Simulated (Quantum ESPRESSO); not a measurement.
# Collinear magnetic orders of RbMnF3 with Quantum ESPRESSO

Aim: find out which collinear order of RbMnF3 costs least.

Program: Quantum ESPRESSO 7.5. Level of theory: PBEsol with U = 4 eV on Mn d (ortho-atomic projectors); plane waves with GBRV 1.5 PBEsol potentials, no spin-orbit coupling. Results are calculated unless marked as measured.

### 1. The structure

Symmetry: Pm-3m, No. 221, cubic system. Conventional cell: a = 4.232 Å, b = 4.232 Å, c = 4.232 Å, α = 90.00°, β = 90.00°, γ = 90.00°. Rb has 12 F at 2.99 Å nearest. Nearest to Mn lie 6 F at 2.12 Å. Nearest to F lie 2 Mn at 2.12 Å and 4 Rb at 2.99 Å. Farther neighbours and most contacts between anions are not listed.

The cell comes from Materials Project 2023-11-01, a database of computed structures, and need not be the stable phase.

### 2. Run 1 (ferro +)

The signs are those of the starting moments on the seeded atoms, the atoms that are given a moment.

pw.in

```
&CONTROL
  calculation = 'scf'
  prefix = 'pwscf'
  outdir = './tmp'
  pseudo_dir = './pseudo'
  disk_io = 'nowf'
/
&SYSTEM
  ibrav = 0
  nat = 5
  ntyp = 3
  ecutwfc = 40
  ecutrho = 280
  nbnd = 34
  occupations = 'smearing'
  smearing = 'fd'
  degauss = 0.00367493
  nspin = 2
  starting_magnetization(1) = 0
  starting_magnetization(2) = 0.3
  starting_magnetization(3) = 0
/
&ELECTRONS
  conv_thr = 1d-08
  electron_maxstep = 150
  mixing_beta = 0.3
/
ATOMIC_SPECIES
Rb     85.4678 rb_pbesol_v1.uspp.F.UPF
Mn     54.9380 mn_pbesol_v1.5.uspp.F.UPF
F      18.9984 f_pbesol_v1.4.uspp.F.UPF
CELL_PARAMETERS angstrom
   4.2324721400    0.0000000000    0.0000000000
   0.0000000000    4.2324721400    0.0000000000
   0.0000000000    0.0000000000    4.2324721400
ATOMIC_POSITIONS crystal
Rb      0.0000000000    0.0000000000    0.0000000000
Mn      0.5000000000    0.5000000000    0.5000000000
F       0.5000000000    0.0000000000    0.5000000000
F       0.5000000000    0.5000000000    0.0000000000
F       0.0000000000    0.5000000000    0.5000000000
K_POINTS automatic
6 6 6 0 0 0
HUBBARD {ortho-atomic}
U Mn-3d 4.0000
```

Started as:

```
OMP_NUM_THREADS=1 mpirun -n 4 pw.x -nk 4 -in pw.in > pw.out
```

What it wrote:

```text
Program PWSCF v.7.5 starts

     Message from routine setup:
     using ibrav=0 with symmetry is DISCOURAGED, use correct ibrav instead

     K-points division:     npool     =       4
     Subspace diagonalization in iterative solution of the eigenvalue problem:

     G-vector sticks info
     --------------------
     sticks:   dense  smooth     PW     G-vecs:    dense   smooth      PW
     Sum        1433     805    241                40483    17461    2945

     Using Slab Decomposition

     bravais-lattice index     =            0
     lattice parameter (alat)  =       7.9982  a.u.
     unit-cell volume          =     511.6570 (a.u.)^3
     number of atoms/cell      =            5
     number of atomic types    =            3
     number of electrons       =        45.00
     number of Kohn-Sham states=           34
     kinetic-energy cutoff     =      40.0000  Ry
     charge density cutoff     =     280.0000  Ry
     scf convergence threshold =      1.0E-08
     mixing beta               =       0.3000
     number of iterations used =            8  plain     mixing
     Exchange-correlation= SLA  PW   PSX  PSC
                           (   1   4  10   8   0   0   0)
     Hubbard projectors: ortho-atomic
     Hubbard parameters of DFT+U (Dudarev formulation) in eV:
     U(Mn-3d) =  4.0000

     Internal variables: lda_plus_u =T, lda_plus_u_kind = 0

     Internal variables: orbital_resolved =F, hub_pot_fix =F, apply_U = F

     celldm(1)=   7.998213  celldm(2)=   0.000000  celldm(3)=   0.000000
     celldm(4)=   0.000000  celldm(5)=   0.000000  celldm(6)=   0.000000

     crystal axes: (cart. coord. in units of alat)
               a(1) = (   1.000000   0.000000   0.000000 )
               a(2) = (   0.000000   1.000000   0.000000 )
               a(3) = (   0.000000   0.000000   1.000000 )

     reciprocal axes: (cart. coord. in units 2 pi/alat)
               b(1) = (  1.000000  0.000000  0.000000 )
               b(2) = (  0.000000  1.000000  0.000000 )
               b(3) = (  0.000000  0.000000  1.000000 )

     PseudoPot. # 1 for Rb read from file:
     rb_pbesol_v1.uspp.F.UPF
     Pseudo is Ultrasoft + core correction, Zval =  9.0
     Generated by new atomic code, or converted to UPF format
     Using radial grid of  881 points,  6 beta functions with:
                l(1) =   0
                l(2) =   0
                l(3) =   1
                l(4) =   1
                l(5) =   2
                l(6) =   2
     Q(r) pseudized with  8 coefficients,  rinner =    1.900   1.900   1.900
                                                       1.900   1.900

     PseudoPot. # 2 for Mn read from file:
     mn_pbesol_v1.5.uspp.F.UPF
     Pseudo is Ultrasoft + core correction, Zval = 15.0
     Generated by new atomic code, or converted to UPF format
     Using radial grid of  859 points,  6 beta functions with:
                l(1) =   0
                l(2) =   0
                l(3) =   1
                l(4) =   1
                l(5) =   2
                l(6) =   2
     Q(r) pseudized with  8 coefficients,  rinner =    0.950   0.950   0.950
                                                       0.950   0.950

     PseudoPot. # 3 for F  read from file:
     f_pbesol_v1.4.uspp.F.UPF
     Pseudo is Ultrasoft, Zval =  7.0
     Generated by new atomic code, or converted to UPF format
     Using radial grid of  799 points,  4 beta functions with:
                l(1) =   0
                l(2) =   0
                l(3) =   1
                l(4) =   1
     Q(r) pseudized with  8 coefficients,  rinner =    0.950   0.950   0.950

     atomic species   valence    mass     pseudopotential
     Rb                9.00    85.46780     Rb( 1.00)
     Mn               15.00    54.93800     Mn( 1.00)
     F                 7.00    18.99840     F ( 1.00)

     Starting magnetic structure
     atomic species   magnetization
     Rb              0.000
     Mn              0.300
     F               0.000

     48 Sym. Ops., with inversion, found

   Cartesian axes

     site n.     atom                  positions (alat units)
         1        Rb     tau(   1) = (   0.0000000   0.0000000   0.0000000  )
         2        Mn     tau(   2) = (   0.5000000   0.5000000   0.5000000  )
         3        F      tau(   3) = (   0.5000000   0.0000000   0.5000000  )
         4        F      tau(   4) = (   0.5000000   0.5000000   0.0000000  )
         5        F      tau(   5) = (   0.0000000   0.5000000   0.5000000  )

     number of k points=    20  Fermi-Dirac smearing, width (Ry)=  0.0037
                       cart. coord. in units 2pi/alat
        k(    1) = (   0.0000000   0.0000000   0.0000000), wk =   0.0046296
        k(    2) = (   0.0000000   0.0000000   0.1666667), wk =   0.0277778
        k(    3) = (   0.0000000   0.0000000   0.3333333), wk =   0.0277778
        k(    4) = (   0.0000000   0.0000000  -0.5000000), wk =   0.0138889
        k(    5) = (   0.0000000   0.1666667   0.1666667), wk =   0.0555556
        [... 15 further k-points ...]

     Dense  grid:    40483 G-vectors     FFT dimensions: (  45,  45,  45)

     Smooth grid:    17461 G-vectors     FFT dimensions: (  36,  36,  36)

     Check: negative core charge=   -0.000023
     Generating pointlists ...
     new r_m :   0.2917 (alat units)  2.3329 (a.u.) for type    1
     new r_m :   0.2063 (alat units)  1.6496 (a.u.) for type    2
     new r_m :   0.2063 (alat units)  1.6496 (a.u.) for type    3

     Initial potential from superposition of free atoms

     starting charge      43.9942, renormalised to      45.0000

     negative rho (up, down):  3.560E-02 3.562E-02

     STARTING HUBBARD OCCUPATIONS:

     =================== HUBBARD OCCUPATIONS ===================
     ------------------------ ATOM    2 ------------------------
     Tr[ns(  2)] (up, down, total) =   5.00000  0.00000  5.00000
     Atomic magnetic moment for atom   2 =   5.00000
     [... lines left out ...]
     Number of occupied Hubbard levels =    5.0000

     Atomic wfc used for Hubbard projectors are orthogonalized

     Starting wfcs are   35 randomized atomic wfcs

     Self-consistent Calculation

     iteration #  1     ecut=    40.00 Ry     beta= 0.30
     Davidson diagonalization with overlap
     ethr =  1.00E-02,  avg # of iterations =  4.0

     =================== HUBBARD OCCUPATIONS ===================
     ------------------------ ATOM    2 ------------------------
     Tr[ns(  2)] (up, down, total) =   4.94868  0.13709  5.08577
     Atomic magnetic moment for atom   2 =   4.81159
     [... lines left out ...]
     Number of occupied Hubbard levels =    5.0858

     Threshold (ethr) on eigenvalues was too large:
     Diagonalizing with lowered threshold

     Davidson diagonalization with overlap
     ethr =  8.12E-04,  avg # of iterations =  1.4

     negative rho (up, down):  3.512E-02 3.513E-02

     total energy              =    -410.10172839 Ry
     estimated scf accuracy    <       0.37118616 Ry

     total magnetization       =     5.00 Bohr mag/cell
     absolute magnetization    =     5.00 Bohr mag/cell

     iteration #  2     ecut=    40.00 Ry     beta= 0.30
     Davidson diagonalization with overlap
     ethr =  8.25E-04,  avg # of iterations =  2.4

     negative rho (up, down):  3.496E-02 3.497E-02

     total energy              =    -410.14688115 Ry
     estimated scf accuracy    <       0.04616302 Ry

     total magnetization       =     5.00 Bohr mag/cell
     absolute magnetization    =     5.00 Bohr mag/cell

     iteration #  3     ecut=    40.00 Ry     beta= 0.30
     Davidson diagonalization with overlap
     ethr =  1.03E-04,  avg # of iterations =  2.6

     negative rho (up, down):  3.497E-02 3.497E-02

     total energy              =    -410.15262319 Ry
     estimated scf accuracy    <       0.01469345 Ry

     total magnetization       =     5.00 Bohr mag/cell
     absolute magnetization    =     5.00 Bohr mag/cell

     [... further iterations left out ...]

     iteration #  8     ecut=    40.00 Ry     beta= 0.30
     Davidson diagonalization with overlap
     ethr =  3.64E-09,  avg # of iterations =  2.1

     negative rho (up, down):  3.504E-02 3.503E-02

     total energy              =    -410.15441134 Ry
     estimated scf accuracy    <       0.00000071 Ry

     total magnetization       =     5.00 Bohr mag/cell
     absolute magnetization    =     5.00 Bohr mag/cell

     iteration #  9     ecut=    40.00 Ry     beta= 0.30
     Davidson diagonalization with overlap
     ethr =  1.58E-09,  avg # of iterations =  2.7

     negative rho (up, down):  3.504E-02 3.503E-02

     total energy              =    -410.15441163 Ry
     estimated scf accuracy    <       0.00000026 Ry

     total magnetization       =     5.00 Bohr mag/cell
     absolute magnetization    =     5.01 Bohr mag/cell

     iteration # 10     ecut=    40.00 Ry     beta= 0.30
     Davidson diagonalization with overlap
     ethr =  5.68E-10,  avg # of iterations =  2.0

     negative rho (up, down):  3.504E-02 3.503E-02

     total energy              =    -410.15441168 Ry
     estimated scf accuracy    <       0.00000001 Ry

     total magnetization       =     5.00 Bohr mag/cell
     absolute magnetization    =     5.01 Bohr mag/cell

     iteration # 11     ecut=    40.00 Ry     beta= 0.30
     Davidson diagonalization with overlap
     ethr =  3.11E-11,  avg # of iterations =  2.7

     negative rho (up, down):  3.504E-02 3.503E-02

     Magnetic moment per site  (integrated on atomic sphere of radius R)
     atom   1 (R=0.292)  charge=  7.3427  magn=  0.0004
     atom   2 (R=0.206)  charge= 12.3569  magn=  4.2420
     atom   3 (R=0.206)  charge=  6.7089  magn=  0.0505
     atom   4 (R=0.206)  charge=  6.7089  magn=  0.0505
     atom   5 (R=0.206)  charge=  6.7089  magn=  0.0505

     End of self-consistent calculation

     =================== HUBBARD OCCUPATIONS ===================
     ------------------------ ATOM    2 ------------------------
     Tr[ns(  2)] (up, down, total) =   4.98313  0.20595  5.18908
     Atomic magnetic moment for atom   2 =   4.77719
     [... lines left out ...]
     Number of occupied Hubbard levels =    5.1891

     [... lines left out ...]
     the Fermi energy is     7.8377 ev

!    total energy              =    -410.15441171 Ry
     estimated scf accuracy    <          1.5E-09 Ry
     smearing contrib. (-TS)   =      -0.00000000 Ry
     internal energy E=F+TS    =    -410.15441171 Ry

     The total energy is F=E-TS. E is the sum of the following terms:
     one-electron contribution =    -239.97380192 Ry
     hartree contribution      =     141.40433747 Ry
     xc contribution           =     -67.34772395 Ry
     ewald contribution        =    -244.26834454 Ry
     Hubbard energy            =       0.03112123 Ry

     total magnetization       =     5.00 Bohr mag/cell
     absolute magnetization    =     5.01 Bohr mag/cell

     convergence has been achieved in  11 iterations

=------------------------------------------------------------------------------=
   JOB DONE.
=------------------------------------------------------------------------------=
```

Run time: 29 s. Hardware: 4 MPI ranks of Intel Xeon Platinum 8259CL at 2.50GHz (Skylake/Cascade Lake), shared host; peak memory 0.49 GiB.

Spin moment in the atom's sphere by atom:

| atom | spin moment in the atom's sphere (μB) |
| --- | --- |
| Rb1 | 0.00 |
| Mn2 | 4.24 |
| F3 | 0.05 |
| F4 | 0.05 |
| F5 | 0.05 |

Read from the output:

| Item | Value |
| --- | --- |
| smearing term TS | 2.23e-13 eV |
| magnetization | 5 μB |
| absolute magnetization | 5.005 μB |
| final state | ferromagnetic |

Spin density in the ac plane at fractional y = 0.500, with atoms of Mn and F within 0.2 Å of it.

Ten even steps from '0' (0.0 e/Å³) to '9' (6.9 e/Å³), each cell a mean:
```
00000000000000
00000000000000
00000000000000
00000000000000
00000001000000
00000145200000
00000399510000
00000289400000
00000123100000
00000000000000
00000000000000
00000000000000
00000000000000
00000000000000
```
Columns run along a (4.2 Å), rows up along c (4.2 Å). Atoms in or near the plane, at fractional coordinates: Mn at (0.50, 0.50), F at (0.50, 0.00), F at (0.00, 0.50).

Valence density in the ac plane at fractional y = 0.500, with atoms of Mn and F within 0.2 Å of it. It is the smooth field of the valence electrons, not physical close to the nuclei.

Ten even steps from '0' (0 e/Å³) to '9' (17 e/Å³), each cell a mean:
```
00000156200000
00000012100000
00000000000000
00000000000000
00000001000000
31000166200012
73000499610026
62000399600015
21000134100001
00000000000000
00000000000000
00000000000000
00000123100000
00000267300000
```
Columns run along a (4.2 Å), rows up along c (4.2 Å). Atoms in or near the plane, at fractional coordinates: Mn at (0.50, 0.50), F at (0.50, 0.00), F at (0.00, 0.50).

(Continued in part 2 of 2.)

[Logs and program files are shortened in this print: banners, set-up blocks, solver, clock and traceback lines can be left out without a mark of their own.]

[Logs are printed without paths, hosts, clocks, repeated set-up lines and the standing remarks that a program may print on its own settings, such as how far it seeks lower states.]

[Hosts, paths, dates, database ids (printed as entryN), source tags and the programs' standing remarks are cut or masked in the printed files.]

[Where a cell is said to come from a database of computed structures, the database is the Materials Project.]
